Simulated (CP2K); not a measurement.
# Inner-shell spectrum of 1,3-dithiolane, part 2 of 2

Where do the core excitations of 1,3-dithiolane lie (S L₂,₃ edge), and which settings decide that?

CP2K 2026.2; core excitations of 1,3-dithiolane by linear-response TDDFT with core-valence separation.

So far. Step 2 (Relaxing the start structure): The optimisation converged. Bond lengths (Å): C1–C2 1.523, C1–S5 1.820, C2–S3 1.820, S3–C4 1.831, C4–S5 1.831, C–H 1.097 to 1.100. Step 4 (GW2X correction, S L₂,₃ edge): The lowest line over the strength cut lies at 166.40 eV, against 163.25 eV (PBEh(45%), aug-cc-pVDZ).

## 5. Another functional, S L₂,₃ edge

Level of this step: core excitations by linear-response TDDFT with core-valence separation, all-electron GAPW, PBE0, spin-orbit coupling (CP2K).

Changed: functional from PBEh(45%) to PBE0.

The input, run.inp:

```
&GLOBAL
  PROJECT mol
  RUN_TYPE ENERGY
  PRINT_LEVEL LOW
  PREFERRED_DIAG_LIBRARY SCALAPACK
&END GLOBAL
&FORCE_EVAL
  &DFT
    BASIS_SET_FILE_NAME EMSL_BASIS_SETS
    POTENTIAL_FILE_NAME POTENTIAL
    AUTO_BASIS RI_XAS MEDIUM
    CHARGE 0
    &MGRID
      CUTOFF 300
      REL_CUTOFF 50
      NGRIDS 5
    &END MGRID
    &QS
      METHOD GAPW
    &END QS
    &POISSON
      PERIODIC NONE
      PSOLVER WAVELET
    &END POISSON
    &SCF
      SCF_GUESS ATOMIC
      EPS_SCF 1.0E-07
      MAX_SCF 60
    &END SCF
    &RELATIVISTIC
      METHOD ZORA
      ZORA_TYPE MP
      TRANSFORMATION ATOM
    &END RELATIVISTIC
    &XC
      &XC_FUNCTIONAL
        &HYB_GGA_XC_PBEH
        &END HYB_GGA_XC_PBEH
      &END XC_FUNCTIONAL
      &HF
        FRACTION 0.25
        &MEMORY
          MAX_MEMORY 3600
        &END MEMORY
      &END HF
    &END XC
    &XAS_TDP
      &DONOR_STATES
        DEFINE_EXCITED BY_INDEX
        ATOM_LIST 3
        STATE_TYPES 2p
        N_SEARCH 13
        LOCALIZE
      &END DONOR_STATES
      TAMM_DANCOFF T
      N_EXCITED 16
      EXCITATIONS RCS_SINGLET
      EXCITATIONS RCS_TRIPLET
      SOC
      GRID S 150 200
      &KERNEL
        RI_REGION 3
        &XC_FUNCTIONAL
          &HYB_GGA_XC_PBEH
          &END HYB_GGA_XC_PBEH
        &END XC_FUNCTIONAL
        &EXACT_EXCHANGE
          FRACTION 0.25
        &END EXACT_EXCHANGE
      &END KERNEL
    &END XAS_TDP
    &LOCALIZE
    &END LOCALIZE
  &END DFT
  &SUBSYS
    &CELL
      ABC 13 13 13
      PERIODIC NONE
    &END CELL
    &TOPOLOGY
      &CENTER_COORDINATES
      &END CENTER_COORDINATES
    &END TOPOLOGY
    &COORD
      C    -0.666462    0.998379   -0.194725
      C    -1.135249   -0.414841    0.125245
      S     0.210155   -1.236168    1.034749
      C     1.581400   -0.511579    0.061221
      S     0.964868    0.855580   -0.989306
      H    -0.605559    1.610306    0.714676
      H    -1.325923    1.496550   -0.920098
      H    -2.010831   -0.417503    0.790596
      H    -1.380312   -0.967010   -0.791595
      H     2.336376   -0.153924    0.772224
      H     2.031537   -1.259789   -0.602986
    &END COORD
    &KIND C
      BASIS_SET aug-cc-pVDZ
      POTENTIAL ALL
    &END KIND
    &KIND S
      BASIS_SET aug-cc-pVDZ
      POTENTIAL ALL
    &END KIND
    &KIND H
      BASIS_SET aug-cc-pVDZ
      POTENTIAL ALL
    &END KIND
  &END SUBSYS
&END FORCE_EVAL
```

Launch:

```bash
$ OMP_NUM_THREADS=2 cp2k.psmp -i run.inp -o run.out
```

Numbers of over 12 decimals in the logs are rounded to 6 here.

Log:

```text
 [... SCF ...]
 Total energy:                                              -917.041177
 [...]
  # Start of calculations for donor state of type 2p for atom   3 of kind S
    The following localized MO(s) have been associated with the donor state(s)
    based on the overlap with the components of a minimal STO basis:
                                             Spin   MO index     overlap(sum)
                                                1          9          1.47263
[...]
1        13      1.000
    Calculations done:
    First singlet XAS excitation energy (eV):                159.717259
    First triplet XAS excitation energy (eV):                159.610739
    First SOC XAS excitation energy (eV):                    159.270235
  !===========================================================================!
  !     End of TDDFPT driven X-rays absorption spectroscopy calculations      !
  !===========================================================================!
 ENERGY| Total FORCE_EVAL ( QS ) energy [hartree]           -917.041177
```

The job ended after 77 s (2 threads of Intel Xeon Platinum 8375C at 2.90GHz (Ice Lake), shared host; peak memory 1.8 GiB; 2.2 min of CPU time).

The lowest line over the strength cut lies at 159.44 eV, against 163.25 eV (PBEh(45%), aug-cc-pVDZ).

## 6. Another basis, S L₂,₃ edge

Changed: basis from aug-cc-pVDZ to 6-31G*.

The input, run.inp:

```
&GLOBAL
  PROJECT mol
  RUN_TYPE ENERGY
  PRINT_LEVEL LOW
  PREFERRED_DIAG_LIBRARY SCALAPACK
&END GLOBAL
&FORCE_EVAL
  &DFT
    BASIS_SET_FILE_NAME EMSL_BASIS_SETS
    POTENTIAL_FILE_NAME POTENTIAL
    AUTO_BASIS RI_XAS MEDIUM
    CHARGE 0
    &MGRID
      CUTOFF 300
      REL_CUTOFF 50
      NGRIDS 5
    &END MGRID
    &QS
      METHOD GAPW
    &END QS
    &POISSON
      PERIODIC NONE
      PSOLVER WAVELET
    &END POISSON
    &SCF
      SCF_GUESS ATOMIC
      EPS_SCF 1.0E-07
      MAX_SCF 60
    &END SCF
    &RELATIVISTIC
      METHOD ZORA
      ZORA_TYPE MP
      TRANSFORMATION ATOM
    &END RELATIVISTIC
    &XC
      &XC_FUNCTIONAL
        &HYB_GGA_XC_PBEH
          _BETA 0.45
        &END HYB_GGA_XC_PBEH
      &END XC_FUNCTIONAL
      &HF
        FRACTION 0.45
        &MEMORY
          MAX_MEMORY 3600
        &END MEMORY
      &END HF
    &END XC
    &XAS_TDP
      &DONOR_STATES
        DEFINE_EXCITED BY_INDEX
        ATOM_LIST 3
        STATE_TYPES 2p
        N_SEARCH 13
        LOCALIZE
      &END DONOR_STATES
      TAMM_DANCOFF T
      N_EXCITED 16
      EXCITATIONS RCS_SINGLET
      EXCITATIONS RCS_TRIPLET
      SOC
      GRID S 150 200
      &KERNEL
        RI_REGION 3
        &XC_FUNCTIONAL
          &HYB_GGA_XC_PBEH
            _BETA 0.45
          &END HYB_GGA_XC_PBEH
        &END XC_FUNCTIONAL
        &EXACT_EXCHANGE
          FRACTION 0.45
        &END EXACT_EXCHANGE
      &END KERNEL
    &END XAS_TDP
    &LOCALIZE
    &END LOCALIZE
  &END DFT
  &SUBSYS
    &CELL
      ABC 13 13 13
      PERIODIC NONE
    &END CELL
    &TOPOLOGY
      &CENTER_COORDINATES
      &END CENTER_COORDINATES
    &END TOPOLOGY
    &COORD
      C    -0.666462    0.998379   -0.194725
      C    -1.135249   -0.414841    0.125245
      S     0.210155   -1.236168    1.034749
      C     1.581400   -0.511579    0.061221
      S     0.964868    0.855580   -0.989306
      H    -0.605559    1.610306    0.714676
      H    -1.325923    1.496550   -0.920098
      H    -2.010831   -0.417503    0.790596
      H    -1.380312   -0.967010   -0.791595
      H     2.336376   -0.153924    0.772224
      H     2.031537   -1.259789   -0.602986
    &END COORD
    &KIND C
      BASIS_SET 6-31G*
      POTENTIAL ALL
    &END KIND
    &KIND S
      BASIS_SET 6-31G*
      POTENTIAL ALL
    &END KIND
    &KIND H
      BASIS_SET 6-31G*
      POTENTIAL ALL
    &END KIND
  &END SUBSYS
&END FORCE_EVAL
```

Log:

```text
 [... SCF ...]
 Total energy:                                              -917.062980
 [...]
  # Start of calculations for donor state of type 2p for atom   3 of kind S
    The following localized MO(s) have been associated with the donor state(s)
    based on the overlap with the components of a minimal STO basis:
                                             Spin   MO index     overlap(sum)
                                                1          9          1.47735
[...]
1        13      1.000
    Calculations done:
    First singlet XAS excitation energy (eV):                163.162144
    First triplet XAS excitation energy (eV):                162.986158
    First SOC XAS excitation energy (eV):                    162.618233
  !===========================================================================!
  !     End of TDDFPT driven X-rays absorption spectroscopy calculations      !
  !===========================================================================!
 ENERGY| Total FORCE_EVAL ( QS ) energy [hartree]           -917.062980
```

Wall time 50 s (2 threads); peak memory 1.2 GiB; 76 s of CPU time.

The lowest line over the strength cut lies at 162.81 eV, against 163.25 eV (PBEh(45%), aug-cc-pVDZ).

| atom | energy (eV) | states | strength, one atom |
| --- | --- | --- | --- |
| S3 (bonded to 2 C), 2 alike | 162.81 | 1 | 0.0020 |
|  | 163.10 | 1 | 0.0016 |
|  | 163.89 | 1 | 0.0017 |
|  | 164.20 | 1 | 0.0039 |

## 7. A changed run, S L₂,₃ edge

In this try the input is made faulty on purpose, to show what that does.

The input, run.inp:

```
&GLOBAL
  PROJECT mol
  RUN_TYPE ENERGY
  PRINT_LEVEL LOW
  PREFERRED_DIAG_LIBRARY SCALAPACK
&END GLOBAL
&FORCE_EVAL
  &DFT
    BASIS_SET_FILE_NAME EMSL_BASIS_SETS
    POTENTIAL_FILE_NAME POTENTIAL
    AUTO_BASIS RI_XAS MEDIUM
    CHARGE 0
    &MGRID
      CUTOFF 300
      REL_CUTOFF 50
      NGRIDS 5
    &END MGRID
    &QS
      METHOD GAPW
    &END QS
    &POISSON
      PERIODIC NONE
      PSOLVER WAVELET
    &END POISSON
    &SCF
      SCF_GUESS ATOMIC
      EPS_SCF 1.0E-07
      MAX_SCF 3
    &END SCF
    &RELATIVISTIC
      METHOD ZORA
      ZORA_TYPE MP
      TRANSFORMATION ATOM
    &END RELATIVISTIC
    &XC
      &XC_FUNCTIONAL
        &HYB_GGA_XC_PBEH
          _BETA 0.45
        &END HYB_GGA_XC_PBEH
      &END XC_FUNCTIONAL
      &HF
        FRACTION 0.45
        &MEMORY
          MAX_MEMORY 3600
        &END MEMORY
      &END HF
    &END XC
    &XAS_TDP
      &DONOR_STATES
        DEFINE_EXCITED BY_INDEX
        ATOM_LIST 3
        STATE_TYPES 2p
        N_SEARCH 13
        LOCALIZE
      &END DONOR_STATES
      TAMM_DANCOFF T
      N_EXCITED 16
      EXCITATIONS RCS_SINGLET
      EXCITATIONS RCS_TRIPLET
      SOC
      GRID S 150 200
      &KERNEL
        RI_REGION 3
        &XC_FUNCTIONAL
          &HYB_GGA_XC_PBEH
            _BETA 0.45
          &END HYB_GGA_XC_PBEH
        &END XC_FUNCTIONAL
        &EXACT_EXCHANGE
          FRACTION 0.45
        &END EXACT_EXCHANGE
      &END KERNEL
    &END XAS_TDP
    &LOCALIZE
    &END LOCALIZE
  &END DFT
  &SUBSYS
    &CELL
      ABC 13 13 13
      PERIODIC NONE
    &END CELL
    &TOPOLOGY
      &CENTER_COORDINATES
      &END CENTER_COORDINATES
    &END TOPOLOGY
    &COORD
      C    -0.666462    0.998379   -0.194725
      C    -1.135249   -0.414841    0.125245
      S     0.210155   -1.236168    1.034749
      C     1.581400   -0.511579    0.061221
      S     0.964868    0.855580   -0.989306
      H    -0.605559    1.610306    0.714676
      H    -1.325923    1.496550   -0.920098
      H    -2.010831   -0.417503    0.790596
      H    -1.380312   -0.967010   -0.791595
      H     2.336376   -0.153924    0.772224
      H     2.031537   -1.259789   -0.602986
    &END COORD
    &KIND C
      BASIS_SET aug-cc-pVDZ
      POTENTIAL ALL
    &END KIND
    &KIND S
      BASIS_SET aug-cc-pVDZ
      POTENTIAL ALL
    &END KIND
    &KIND H
      BASIS_SET aug-cc-pVDZ
      POTENTIAL ALL
    &END KIND
  &END SUBSYS
&END FORCE_EVAL
```

Log:

```text
[banner, memory and clock lines left out]
 [... set-up lines ...]
 [... banner ...]
 TOTAL NUMBERS AND MAXIMUM NUMBERS
  Total number of            - Atomic kinds:                                   3
                             - Atoms:                                         11
                             - Shell sets:                                    70
                             - Shells:                                        79
                             - Primitive Cartesian functions:                141
                             - Cartesian basis functions:                    187
                             - Spherical basis functions:                    177
  Maximum angular momentum of the orbital basis functions:                     2
 SCF PARAMETERS         Density guess:                                    ATOMIC
                        max_scf:                                               3
                        max_scf_history:                                       0
                        max_diis:                                              4
                        eps_scf:                                        1.00E-07
                        eps_scf_history:                                0.00E+00
                        eps_diis:                                       1.00E-01
                        eps_eigval:                                     1.00E-05
                        level_shift [a.u.]:                             0.000000
                        Mixing method:                           DIRECT_P_MIXING
                        No outer SCF
 Extrapolation method: initial_guess
 Number of electrons:                                                         56
 Number of occupied orbitals:                                                 28
 Number of molecular orbitals:                                                28
 Number of orbital functions:                                                177
 Number of independent orbital functions:                                    177
 SCF WAVEFUNCTION OPTIMIZATION
  Step     Update method      Time    Convergence         Total energy    Change
     1 P_Mix/Diag. 0.40E+00   19.2     0.64485499      -918.3686831621 -9.18E+02
     2 P_Mix/Diag. 0.40E+00    3.9     0.40407279      -917.6936809057  6.75E-01
     3 P_Mix/Diag. 0.40E+00    3.8     0.26431164      -917.3975875485  2.96E-01
  Leaving inner SCF loop after reaching     3 steps.
  Electronic density on regular grids:        -36.5697574790       19.4302425210
  Core density on regular grids:               56.0000000000       -0.0000000000
  Hard and soft densities (Lebedev):         -178.3649437762     -158.9347011134
  Total Rho_soft + Rho1_hard - Rho1_soft      -56.0000001417
  Total charge density (r-space):              -0.0000001417
  Total Rho_soft + Rho0_soft (g-space):         0.0000001485
  Overlap energy of the core charge distribution:               4.35552e-06
  Self energy of the core charge distribution:               -439.688068
  Core Hamiltonian energy:                                   -479.786451
  Hartree energy:                                             130.743007
  Exchange-correlation energy:                                -10.370365
  Hartree-Fock Exchange energy:                               -30.353387
  GAPW| Exc from hard and soft atomic rho1:                   -28.599034
  GAPW| local Eh = 1 center integrals:                        -59.343296
  Total energy:                                              -917.397588
 *******************************************************************************
 *   ___                                                                       *
 *  /   \                                                                      *
 * [ABORT]                                                                     *
 *  \___/     SCF run NOT converged. To continue the calculation regardless,   *
 *    |             please set the keyword IGNORE_CONVERGENCE_FAILURE.         *
 *  O/|                                                                        *
 * /| |                                                                        *
 * / \                                                            qs_scf.F:702 *
 *******************************************************************************
```

Wall time 30 s (2 threads); peak memory 1.6 GiB.

No converged result was reached; the numbers in the log don't describe the system.

The fault put into the input: the SCF is cut at three steps.

## 8. The S L₂,₃ edge level by level

| level | exact exchange (%) | S3 (eV) |
| --- | --- | --- |
| PBE0 | 25 | 159.5 |
| PBEh(45%) | 45 | 163.4 |
| PBEh(45%) + GW2X | 45 | 166.5 |

First maxima of the broadened partial spectra.

## 9. Summary of results

| Quantity | Value |
| --- | --- |
| S L₂,₃ edge, leading lines, PBEh(45%) + GW2X | S3 167.73 eV |

**Reading.** Lines are vertical, at one geometry, with no vibrational structure. GW2X ionisation energies and lines can be off by 1 to 2 eV either way, and a good line position may hide errors that cancel. Rydberg lines, and the discretised continuum above threshold, depend on the basis and the box.

[Banner, clock and machine lines of the logs are left out without a mark of their own.]

[Logs are printed without paths, hosts, clocks, repeated set-up lines and the standing remarks that a program may print on its own settings, such as how far it seeks lower states.]

[Hosts, paths, dates, database ids (printed as entryN), source tags and the programs' standing remarks are cut or masked in the printed files.]
